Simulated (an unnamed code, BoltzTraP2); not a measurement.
# Carriers in ZnGeS2 (invented, CuAu-ordered zincblende type), part 2 of 3

How do electrons and holes move in ZnGeS2 (invented, CuAu-ordered zincblende type)? Find the band edges, their curvature and the transport coefficients against doping.

unnamed code; DFT LDA, scalar-relativistic, plane waves, PAW.

So far, gap on the ground-state mesh (eV): step 3 (rough relaxation) 0.329.

## (4) Relaxing the structure

Gaps and masses hang on the geometry, which is therefore relaxed at this level first.

Contents of input.yaml:

```yaml
crystal:
  lattice:
    - [3.8688763743, 0.0, 0.0]
    - [0.0, 3.8688763743, 0.0]
    - [0.0, 0.0, 5.9130452892]
  atoms:
    - { symbol: Zn, position: [0.0, 0.0, 0.0] }
    - { symbol: Ge, position: [0.5, 0.5, 0.5] }
    - { symbol: S, position: [0.0, 0.5, 0.213286961] }
    - { symbol: S, position: [0.5, 0.0, 0.786713039] }
kpoints:
  mp_grid: { grid: [10, 10, 6] }
hamiltonian:
  xc: lda
scf:
  occupations: { method: gaussian, width: 0.02 }
output:
  forces: true
  stress: true
  eigenvalues: true
  write_density: true
  write_potential: true
  elf: true
  volumetric_format: npy
relax:
  adjacent_minimum: "off"
  f_tol: 0.005
  max_steps: 80
  cell: { stress_tol: 0.05 }
```

On the command line:

```bash
$ dft run input.yaml --threads 2 --pin off --max-ram 5120MiB --backend cpu --events-out ev --progress --plain --runs-dir out
```

Numbers of over 12 decimals in the logs are rounded to 6 here.

Output:

```text
[...]
Crystal: 4 atoms, lattice volume = 88.508 Å³
Basis set: ecut = 420 eV, 1771 PW (Γ)
Bands: 23, of which v1, the nominal top of the filled ones, is band 19 counted from 1 (18 counted from 0)
Symmetry: 8 space group operations
[...]
k-points: 84 of 600 (time reversal used)
[...]
SCF iter   1: F=—  HF=-9202.206997 eV  |F-HF|=—  |Δ(HF+E_count)|=         —  Δρ=5.49e-3  dr2=2.59e-2  ethr=1.77e-3  ⟨swp⟩=6.1  Hψ=9606  notcnv=0
[...]
SCF iter   8: F=-9202.198214 eV  HF=-9202.198214 eV  |F-HF|=3.06e-10  |Δ(HF+E_count)|=   1.12e-7  Δρ=4.03e-6  dr2=1.91e-8  ethr=2.63e-10  ⟨swp⟩=7.9  Hψ=12189  notcnv=0
SCF 1 converged in 8 iterations: F = -9202.198214 eV  dr2 = 1.91e-8
[...]
relax step   1: F+E_penalty+E_count = -9202.19821401 eV  Δ(F+E_penalty+E_count) = +0.000e0 eV  max|allowed force component| = 1.778e-3 eV/Å  Δτ_max = 0.0000 Å  P = +0.218 GPa  Ω = 88.508 Å³  (8 SCF iters, dr2 threshold 1.00e-7 eV, accepted)
Crystal: 4 atoms, lattice volume = 88.736 Å³
[...]
SCF iter   4: F=-9202.198746 eV  HF=-9202.198746 eV  |F-HF|=3.19e-7  |Δ(HF+E_count)|=   5.16e-7  Δρ=1.94e-5  dr2=3.59e-7  ethr=1.05e-9  ⟨swp⟩=10.0  Hψ=16680  notcnv=0
SCF 2 converged in 4 iterations: F = -9202.198746 eV  dr2 = 3.59e-7
  Residual-converged pass: ⟨swp⟩=1.1  Hψ=2282  notcnv=0  max |occ|·‖R‖ = 7.1e-9 eV (tolerance 1.0e-8 eV)  dr2=3.59e-7  dr2_onsite=1.71e-7  max |Δocc| = 6.7e-41
relax step   2: F+E_penalty+E_count = -9202.19874581 eV  Δ(F+E_penalty+E_count) = -5.318e-4 eV  max|allowed force component| = 1.068e-2 eV/Å  Δτ_max = 0.0008 Å  P = +0.013 GPa  Ω = 88.736 Å³  energy of the carried Pulay correction = -4.091e-5 eV  (4 SCF iters, dr2 threshold 4.00e-7 eV, accepted)
Crystal: 4 atoms, lattice volume = 88.718 Å³
Basis set: ecut = 420 eV, 1755 PW (Γ)
[...]
SCF iter   5: F=-9202.198962 eV  HF=-9202.198962 eV  |F-HF|=5.37e-9  |Δ(HF+E_count)|=   2.20e-8  Δρ=5.37e-6  dr2=2.65e-8  ethr=9.17e-11  ⟨swp⟩=6.4  Hψ=12244  notcnv=0
SCF 3 converged in 5 iterations: F = -9202.198962 eV  dr2 = 2.65e-8
relax step   3: F+E_penalty+E_count = -9202.19896197 eV  Δ(F+E_penalty+E_count) = -2.162e-4 eV  max|allowed force component| = 1.066e-2 eV/Å  Δτ_max = 0.0028 Å  P = -0.031 GPa  Ω = 88.718 Å³  energy of the carried Pulay correction = -3.490e-5 eV  (5 SCF iters, dr2 threshold 3.48e-8 eV, accepted)
[...]
relax step   4: F+E_penalty+E_count = -9202.19897951 eV  Δ(F+E_penalty+E_count) = -1.753e-5 eV  max|allowed force component| = 2.116e-3 eV/Å  Δτ_max = 0.0008 Å  P = -0.016 GPa  Ω = 88.698 Å³  energy of the carried Pulay correction = -3.118e-5 eV  (4 SCF iters, dr2 threshold 7.10e-9 eV, accepted)
[...]
SCF iter   6: F=-9202.199012 eV  HF=-9202.199012 eV  |F-HF|=4.55e-11  |Δ(HF+E_count)|=  1.09e-11  Δρ=1.88e-7  dr2=2.75e-11  ethr=1.00e-12  ⟨swp⟩=6.0  Hψ=8751  notcnv=0
SCF 5 converged in 6 iterations: F = -9202.199012 eV  dr2 = 2.75e-11
relax step   5: F+E_penalty+E_count = -9202.19901215 eV  Δ(F+E_penalty+E_count) = -3.264e-5 eV  max|allowed force component| = 2.115e-3 eV/Å  Δτ_max = 0.0000 Å  P = -0.016 GPa  Ω = 88.698 Å³  stress off target by 1.79e-2 GPa  SCF on the basis re-selected at this cell (its energy is not comparable with the rows above)  (6 SCF iters)
[...]
SCF converged after 6 iterations
Free energy (F): -9202.199012 eV
[...]
Internal energy: -9202.199012 eV  (E = F + TS)
E sigma→0 (E₀):  -9202.199012 eV
Fermi energy:    6.457622 eV
[...]
--- Forces (eV/Å), atoms counted from 1 ---
  atom   1  Zn    -0.00000000     0.00000000     0.00000000
  atom   2  Ge     0.00000000    -0.00000000    -0.00000000
  atom   3  S     -0.00000000     0.00000000    -0.00211507
  atom   4  S     -0.00000000     0.00000000     0.00211507
  max |Σ_I F_I| component: 3.75e-16 eV/Å
--- Stress (GPa, compression-positive) ---
       -0.017912       0.000000      -0.000000
        0.000000      -0.017912       0.000000
       -0.000000       0.000000      -0.012358
  P = ⅓ Tr σ = -0.0161 GPa (-0.161 kbar)
--- Band table (eV; the first three rows and the last of 84) ---
  k-point 0: bands = [... 15 lower, 4.0155, 4.0187, 4.6039, 4.6039, 7.4479, 8.2783, 8.6630, 8.6630]
  k-point 1: bands = [... 15 lower, 2.9590, 4.4282, 4.4282, 5.0318, 7.4906, 8.3778, 8.8868, 8.8868]
  k-point 2: bands = [... 15 lower, 3.0139, 4.0387, 4.0387, 5.8753, 7.4253, 8.6895, 9.2279, 9.3603]
  k-point 83: bands = [... 15 lower, 1.8668, 1.8668, 2.2720, 6.2405, 8.2325, 8.2325, 10.0524, 10.6450]
--- Relaxed structure (4 steps of the walk, 4 accepted, 1 SCFs on fresh bases) ---
[...]
cell:  # Å, volume = 88.6983 Å³
    - [3.856623, 0, -1.936455710718508e-18]
    - [0, 3.856623, 0]
    - [-2.9596061518197866e-18, 0, 5.963493]
  atoms:
    - { symbol: Zn, position: [0, 0, 0] }
    - { symbol: Ge, position: [0.5, 0.5, 0.5] }
    - { symbol: S, position: [0, 0.5, 0.213482] }
    - { symbol: S, position: [0.5, 0, 0.786518] }
```

Wall time 25 s (2 threads of Intel Xeon 6975P-C (Granite Rapids), shared host); peak memory 0.51 GiB.

Step by step:

```tsv
step	energy less that of the first step (eV)	largest force component (eV/Å)	pressure (GPa)	volume (Å³)
1	0.0000	0.0018	0.22	88.51
2	-0.0005	0.0107	0.01	88.74
3	-0.0007	0.0107	-0.03	88.72
4	-0.0008	0.0021	-0.02	88.70
5*	-0.0008	0.0021	-0.02	88.70
```

Relaxation steps marked * repeat the geometry before them on a plane-wave basis chosen anew for their cell, so energy and pressure can jump there.

Forces are held to the 8 operations that the run works with; a distortion that breaks them can't arise in this run.

```tsv
conventional cell, symmetrised	before	after	change
a (Å)	3.869	3.857	-0.3 %
b (Å)	3.869	3.857	-0.3 %
c (Å)	5.913	5.963	+0.9 %
volume (Å³/atom)	22.13	22.17	+0.2 %
```

The relaxed structure:

```cif
data_structure
_symmetry_space_group_name_H-M 'P 1'
_symmetry_Int_Tables_number 1
_cell_length_a 3.8566
_cell_length_b 3.8566
_cell_length_c 5.9635
_cell_angle_alpha 90.000
_cell_angle_beta 90.000
_cell_angle_gamma 90.000
_cell_volume 88.70
loop_
_atom_site_label
_atom_site_type_symbol
_atom_site_fract_x
_atom_site_fract_y
_atom_site_fract_z
_atom_site_occupancy
Zn1 Zn 0.00000 0.00000 0.00000 1
Ge2 Ge 0.50000 0.50000 0.50000 1
S3 S 0.00000 0.50000 0.21348 1
S4 S 0.50000 0.00000 0.78652 1
```

Numbers from this step:

* free energy: -9202.1990 eV
* pressure: -0.01606 GPa
* energy per atom: -2300.5498 eV
* volume per atom: 22.17 Å³
* VBM k: 0, 0, -0.5
* gap on the ground-state mesh: 0.3166 eV
* direct gap on the ground-state mesh: 0.9351 eV

Electrostatic potential energy in the ac plane at fractional y = 0.500, with atoms of Ge and S within 0.2 Å of it. With pseudopotentials it is smooth inside the atoms' cores, unlike the true potential.

Ten even steps from '0' (-34 eV) to '9' (11 eV), each cell a mean:
```
99999999999999
99999999999999
99999999999999
99999999999999
99999999999999
99999988999999
99998877788999
99987533467899
99985210136899
99874100025899
99874100015899
99875200026899
88887432357888
45788766678865
00378888888620
20168999998501
20168999998401
00379999998610
23689999999852
77899999999987
99999999999999
```
Columns run along a (3.9 Å; values clipped at the 3rd and 97th percentile), rows up along c (6.0 Å). Atoms in or near the plane, at fractional coordinates: Ge at (0.50, 0.50), S at (0.00, 0.21).

Valence density in the ac plane at fractional y = 0.500, with atoms of Ge and S within 0.2 Å of it. It is the smooth field of the valence electrons, not physical close to the nuclei.

Ten steps, logarithmic in the rise over the least value, from '0' (0 e/Å³) to '9' (41 e/Å³), each cell a mean:
```
00000000000000
00000000000000
00000000000000
00000000000000
00000000000000
00000000000000
00000011100000
00001122210000
00001356421000
00012589741000
00012589841100
00012467631100
11111223211111
22111111111122
22211000001222
12221000001222
02221000001221
22211000001222
22210000000122
11100000000011
00000000000000
```
Columns run along a (3.9 Å), rows up along c (6.0 Å). Atoms in or near the plane, at fractional coordinates: Ge at (0.50, 0.50), S at (0.00, 0.21).

ELF in the ac plane at fractional y = 0.500, with atoms of Ge and S within 0.2 Å of it. It is the smooth field of the valence electrons, not physical close to the nuclei.

Ten even steps from '_' (0.01) to '@' (0.86), each cell a mean:
```
--::..________________..::--
....______________________..
____________________________
____________________________
______________..____________
________..::::::::....______
______::----======--::..____
____::================--..__
____--++++==::..::==++==::__
__..--++++::______--++==::..
::::--====::______--++==--::
++++======--..__..========++
%%%%##++======--====++**##%%
@@@@@@##++==========++%%@@@@
**%%@@@@**--------==##@@@@##
..==@@@@##==....::++%%@@%%--
__--%%@@%%==..__..++%%@@##::
==**@@@@##==..__..++%%@@%%++
%%@@@@%%**::____..==##%%@@%%
%%%%##**--..______::==**%%%%
##**++--..__________::==++**
```
Columns run along a (3.9 Å), rows up along c (6.0 Å). Atoms in or near the plane, at fractional coordinates: Ge at (0.50, 0.50), S at (0.00, 0.21).

## (5) Tighter thresholds

The runs that follow take small differences, which need a base closer to rest than an ordinary relaxation gives.

Contents of input.yaml:

```yaml
crystal:
  lattice:
    - [3.8566229624, 0.0, 0.0]
    - [0.0, 3.8566229624, 0.0]
    - [0.0, 0.0, 5.9634933753]
  atoms:
    - { symbol: Zn, position: [0.0, 0.0, 0.0] }
    - { symbol: Ge, position: [0.5, 0.5, 0.5] }
    - { symbol: S, position: [0.0, 0.5, 0.2134815413] }
    - { symbol: S, position: [0.5, 0.0, 0.7865184587] }
kpoints:
  mp_grid: { grid: [10, 10, 6] }
hamiltonian:
  xc: lda
scf:
  occupations: { method: fixed }
output:
  forces: true
  stress: true
  eigenvalues: true
relax:
  adjacent_minimum: "off"
  f_tol: 0.001
  max_steps: 60
  cell: { stress_tol: 0.01 }
```

Output:

```text
[...]
Crystal: 4 atoms, lattice volume = 88.698 Å³
Basis set: ecut = 420 eV, 1755 PW (Γ)
Bands: 23, of which v1, the nominal top of the filled ones, is band 19 counted from 1 (18 counted from 0)
Symmetry: 8 space group operations
[...]
k-points: 84 of 600 (time reversal used)
[...]
--- Relaxed structure (3 steps of the walk, 3 accepted, 1 SCFs on fresh bases) ---
[...]
cell:  # Å, volume = 88.6723 Å³
    - [3.855867, 0.0, 0]
    - [0.0, 3.855867, 0.0]
    - [0, 0.0, 5.964086]
  atoms:
    - { symbol: Zn, position: [0, 0.0, 0] }
    - { symbol: Ge, position: [0.5, 0.5, 0.5] }
    - { symbol: S, position: [0, 0.5, 0.213450] }
    - { symbol: S, position: [0.5, 0.0, 0.786550] }
[key lines of the parts left out:]
SCF converged after 5 iterations
Free energy (F): -9202.199014 eV
Fermi energy:    6.304204 eV
P = ⅓ Tr σ = 0.0006 GPa (0.006 kbar)
```

Elapsed: 20 s, on 2 threads; peak memory 0.5 GiB.

Little changed from the start: no atom moved by 0.005 Å and no cell edge by 0.1 %.

Numbers from this step:

```yaml
pressure: 6.06e-4 GPa
gap_on_the_ground_state_mesh: 0.3143 eV
```

## (6) Band mesh and path

Transport needs the bands over the whole zone. They are solved at fixed density on 16×16×10 points, with empty bands.

Contents of input.yaml:

```yaml
crystal:
  lattice:
    - [3.8558673643, 0.0, 0.0]
    - [0.0, 3.8558673643, 0.0]
    - [0.0, 0.0, 5.9640862277]
  atoms:
    - { symbol: Zn, position: [0.0, 0.0, 0.0] }
    - { symbol: Ge, position: [0.5, 0.5, 0.5] }
    - { symbol: S, position: [0.0, 0.5, 0.2134495117] }
    - { symbol: S, position: [0.5, 0.0, 0.7865504883] }
kpoints:
  mp_grid: { grid: [10, 10, 6] }
  band_path:
    path:
      - [[0.0, 0.0, 0.0], [0.0, 0.5, 0.0], [0.5, 0.5, 0.0], [0.0, 0.0, 0.0], [0.0, 0.0, 0.5], [0.0, 0.5, 0.5], [0.5, 0.5, 0.5], [0.0, 0.0, 0.5]]
      - [[0.0, 0.5, 0.0], [0.0, 0.5, 0.5]]
      - [[0.5, 0.5, 0.0], [0.5, 0.5, 0.5]]
    npoints: 8
hamiltonian:
  xc: lda
scf:
  occupations: { method: gaussian, width: 0.01 }
  n_extra_bands: 10
output:
  eigenvalues: true
  boltztrap: { nscf_kmesh: [16, 16, 10] }
checkpoint:
  read: start.run
  write: ck
  compress: false
  write_wavefunctions: false
  write_every: 100000
```

Output:

```text
[...]
Crystal: 4 atoms, lattice volume = 88.672 Å³
Basis set: ecut = 420 eV, 1755 PW (Γ)
Bands: 29, of which v1, the nominal top of the filled ones, is band 19 counted from 1 (18 counted from 0)
Symmetry: 8 space group operations
[...]
k-points: 84 of 600 (time reversal used)
[...]
SCF iter   3: F=-9202.199014 eV  HF=-9202.199014 eV  |F-HF|=6.00e-11  |Δ(HF+E_count)|=  8.19e-11  Δρ=2.87e-7  dr2=7.20e-11  ethr=1.00e-12  ⟨swp⟩=1.0  Hψ=6537  notcnv=0
SCF 1 converged in 3 iterations: F = -9202.199014 eV  dr2 = 7.20e-11
[...]
NSCF: frozen V_eff on 75 k-points
[...]
SCF converged after 3 iterations
Free energy (F): -9202.199014 eV
[...]
Internal energy: -9202.199014 eV  (E = F + TS)
E sigma→0 (E₀):  -9202.199014 eV
Fermi energy:    6.461252 eV
[...]
--- Band table (eV; the first three rows and the last of 84) ---
  k-point 0: bands = [... 15 lower, 4.0194, 4.0213, 4.6080, 4.6080, 7.4526, 8.2840, 8.6663, 8.6663, ... 6 higher]
  k-point 1: bands = [... 15 lower, 2.9618, 4.4323, 4.4323, 5.0355, 7.4953, 8.3833, 8.8901, 8.8901, ... 6 higher]
  k-point 2: bands = [... 15 lower, 3.0176, 4.0429, 4.0429, 5.8795, 7.4299, 8.6946, 9.2319, 9.3638, ... 6 higher]
  k-point 83: bands = [... 15 lower, 1.8692, 1.8692, 2.2744, 6.2426, 8.2341, 8.2341, 10.0537, 10.6473, ... 6 higher]
```

It took 16 s on 2 threads; peak memory 0.62 GiB.

The electronic bands at the labelled points (eV, zero at the Fermi level of the run; v1 is the highest filled band, c1 the lowest empty one):

```tsv
point	v4	v3	v2	v1	c1	c2	c3	c4
Γ	-2.44	-2.44	-1.85	-1.85	0.99	1.82	2.21	2.21
halfway	-3.39	-3.13	-2.00	-0.71	1.37	2.16	2.50	3.27
X	-4.30	-2.70	-2.48	-0.26	2.26	2.33	2.88	2.91
halfway	-4.18	-3.85	-3.61	-0.63	1.12	1.23	3.37	4.01
M	-4.24	-4.24	-3.78	-1.48	0.16	0.16	2.26	5.26
halfway	-4.55	-3.32	-3.17	-0.45	0.95	2.24	3.68	4.00
Γ	-2.44	-2.44	-1.85	-1.85	0.99	1.82	2.21	2.21
halfway	-3.57	-2.21	-2.21	-0.97	1.04	2.05	2.66	2.66
Z	-3.25	-2.69	-2.69	-0.16	0.78	2.57	2.65	3.17
halfway	-3.40	-2.99	-2.56	-0.78	1.38	2.25	2.90	3.16
R	-2.85	-2.68	-2.46	-2.18	0.35	2.57	2.98	3.52
halfway	-4.06	-3.76	-3.24	-0.80	1.22	1.73	3.87	4.22
A	-4.59	-4.59	-4.19	-0.22	1.77	1.77	3.59	4.19
halfway	-4.22	-3.18	-2.89	-0.63	1.25	2.41	3.44	4.68
Z	-3.25	-2.69	-2.69	-0.16	0.78	2.57	2.65	3.17
jump to X	-4.30	-2.70	-2.48	-0.26	2.26	2.33	2.88	2.91
halfway	-3.58	-2.69	-2.47	-1.09	1.22	2.69	2.72	3.31
R	-2.85	-2.68	-2.46	-2.18	0.35	2.57	2.98	3.52
jump to M	-4.24	-4.24	-3.78	-1.48	0.16	0.16	2.26	5.26
halfway	-4.43	-4.43	-3.99	-0.89	0.81	0.81	2.96	4.44
A	-4.59	-4.59	-4.19	-0.22	1.77	1.77	3.59	4.19
```

The path shows an indirect gap of 0.31 eV (valence top between A and Z, conduction bottom at M). The least direct gap is 0.94 eV.

## (7) Locating the extrema

An extremum need not lie on a mesh point. Small steps around each candidate give slope and curvature, and a Newton step moves towards the true extremum.

input.yaml, the sections that differ from step 6:

```yaml
kpoints:
  mp_grid: { grid: [10, 10, 6] }
output:
  eigenvalues: true
  eigenstates:
    kpoints:
      - [0.0625, 0.0625, -0.5]
      - [0.09375, 0.0625, -0.5]
      - [0.0625, 0.09375, -0.5]
      - [0.0625, 0.0625, -0.451663873]
      - [0.084597087, 0.084597087, -0.5]
      - [0.084597087, 0.040402913, -0.5]
      - [0.084597087, 0.0625, -0.465821197]
      - [0.084597087, 0.0625, -0.534178803]
      - [0.0625, 0.084597087, -0.465821197]
      - [0.0625, 0.084597087, -0.534178803]
      - [0.03125, 0.0625, -0.5]
      - [0.0625, 0.03125, -0.5]
      - [0.0625, 0.0625, -0.548336127]
      - [0.040402913, 0.040402913, -0.5]
      - [0.040402913, 0.084597087, -0.5]
      - [0.040402913, 0.0625, -0.534178803]
      - [0.040402913, 0.0625, -0.465821197]
      - [0.0625, 0.040402913, -0.534178803]
      - [0.0625, 0.040402913, -0.465821197]
# crystal, hamiltonian, scf, checkpoint: as in step 6
```

Output:

```text
[...]
Crystal: 4 atoms, lattice volume = 88.672 Å³
Basis set: ecut = 420 eV, 1755 PW (Γ)
Bands: 29, of which v1, the nominal top of the filled ones, is band 19 counted from 1 (18 counted from 0)
Symmetry: 8 space group operations
[...]
k-points: 84 of 600 (time reversal used)
[...]
SCF iter   3: F=-9202.199014 eV  HF=-9202.199014 eV  |F-HF|=6.00e-11  |Δ(HF+E_count)|=  8.19e-11  Δρ=2.87e-7  dr2=7.20e-11  ethr=1.00e-12  ⟨swp⟩=1.0  Hψ=6537  notcnv=0
SCF 1 converged in 3 iterations: F = -9202.199014 eV  dr2 = 7.20e-11
[...]
SCF converged after 3 iterations
Free energy (F): -9202.199014 eV
[...]
Internal energy: -9202.199014 eV  (E = F + TS)
E sigma→0 (E₀):  -9202.199014 eV
Fermi energy:    6.461252 eV
[...]
--- Band table (eV; the first three rows and the last of 84) ---
  k-point 0: bands = [... 15 lower, 4.0194, 4.0213, 4.6080, 4.6080, 7.4526, 8.2840, 8.6663, 8.6663, ... 6 higher]
  k-point 1: bands = [... 15 lower, 2.9618, 4.4323, 4.4323, 5.0355, 7.4953, 8.3833, 8.8901, 8.8901, ... 6 higher]
  k-point 2: bands = [... 15 lower, 3.0176, 4.0429, 4.0429, 5.8795, 7.4299, 8.6946, 9.2319, 9.3638, ... 6 higher]
  k-point 83: bands = [... 15 lower, 1.8692, 1.8692, 2.2744, 6.2426, 8.2341, 8.2341, 10.0537, 10.6473, ... 6 higher]
```

Elapsed: 5.2 s, on 2 threads; peak memory 0.51 GiB; 10 s of CPU time.

## (8) Search between mesh points

input.yaml, the sections that differ from step 7:

```yaml
output:
  eigenvalues: true
  eigenstates:
    kpoints:
      - [0.051237595, 0.051237595, -0.5]
      - [0.061654261, 0.051237595, -0.5]
      - [0.051237595, 0.061654261, -0.5]
      - [0.051237595, 0.051237595, -0.483887958]
      - [0.05860329, 0.05860329, -0.5]
      - [0.05860329, 0.043871899, -0.5]
      - [0.05860329, 0.051237595, -0.488607066]
      - [0.05860329, 0.051237595, -0.511392934]
      - [0.051237595, 0.05860329, -0.488607066]
      - [0.051237595, 0.05860329, -0.511392934]
      - [0.040820928, 0.051237595, -0.5]
      - [0.051237595, 0.040820928, -0.5]
      - [0.051237595, 0.051237595, -0.516112042]
      - [0.043871899, 0.043871899, -0.5]
      - [0.043871899, 0.05860329, -0.5]
      - [0.043871899, 0.051237595, -0.511392934]
      - [0.043871899, 0.051237595, -0.488607066]
      - [0.051237595, 0.043871899, -0.511392934]
      - [0.051237595, 0.043871899, -0.488607066]
# crystal, kpoints, hamiltonian, scf, checkpoint: as in step 7
```

Output:

```text
[...]
Crystal: 4 atoms, lattice volume = 88.672 Å³
Basis set: ecut = 420 eV, 1755 PW (Γ)
Bands: 29, of which v1, the nominal top of the filled ones, is band 19 counted from 1 (18 counted from 0)
Symmetry: 8 space group operations
[...]
k-points: 84 of 600 (time reversal used)
[...]
--- Band table (eV; the first three rows and the last of 84) ---
  k-point 0: bands = [... 15 lower, 4.0194, 4.0213, 4.6080, 4.6080, 7.4526, 8.2840, 8.6663, 8.6663, ... 6 higher]
  k-point 1: bands = [... 15 lower, 2.9618, 4.4323, 4.4323, 5.0355, 7.4953, 8.3833, 8.8901, 8.8901, ... 6 higher]
  k-point 2: bands = [... 15 lower, 3.0176, 4.0429, 4.0429, 5.8795, 7.4299, 8.6946, 9.2319, 9.3638, ... 6 higher]
  k-point 83: bands = [... 15 lower, 1.8692, 1.8692, 2.2744, 6.2426, 8.2341, 8.2341, 10.0537, 10.6473, ... 6 higher]
[key lines of the parts left out:]
SCF converged after 3 iterations
Free energy (F): -9202.199014 eV
Fermi energy:    6.461252 eV
```

Elapsed: 4.7 s, on 2 threads; peak memory 0.51 GiB.

(Continued in part 3 of 3.)

[Launcher and loader lines and one remark on files are left out of these logs.]

[Logs are printed without paths, hosts, clocks, repeated set-up lines and the standing remarks that a program may print on its own settings, such as how far it seeks lower states.]

[Hosts, paths, dates, database ids (printed as entryN), source tags and the programs' standing remarks are cut or masked in the printed files.]
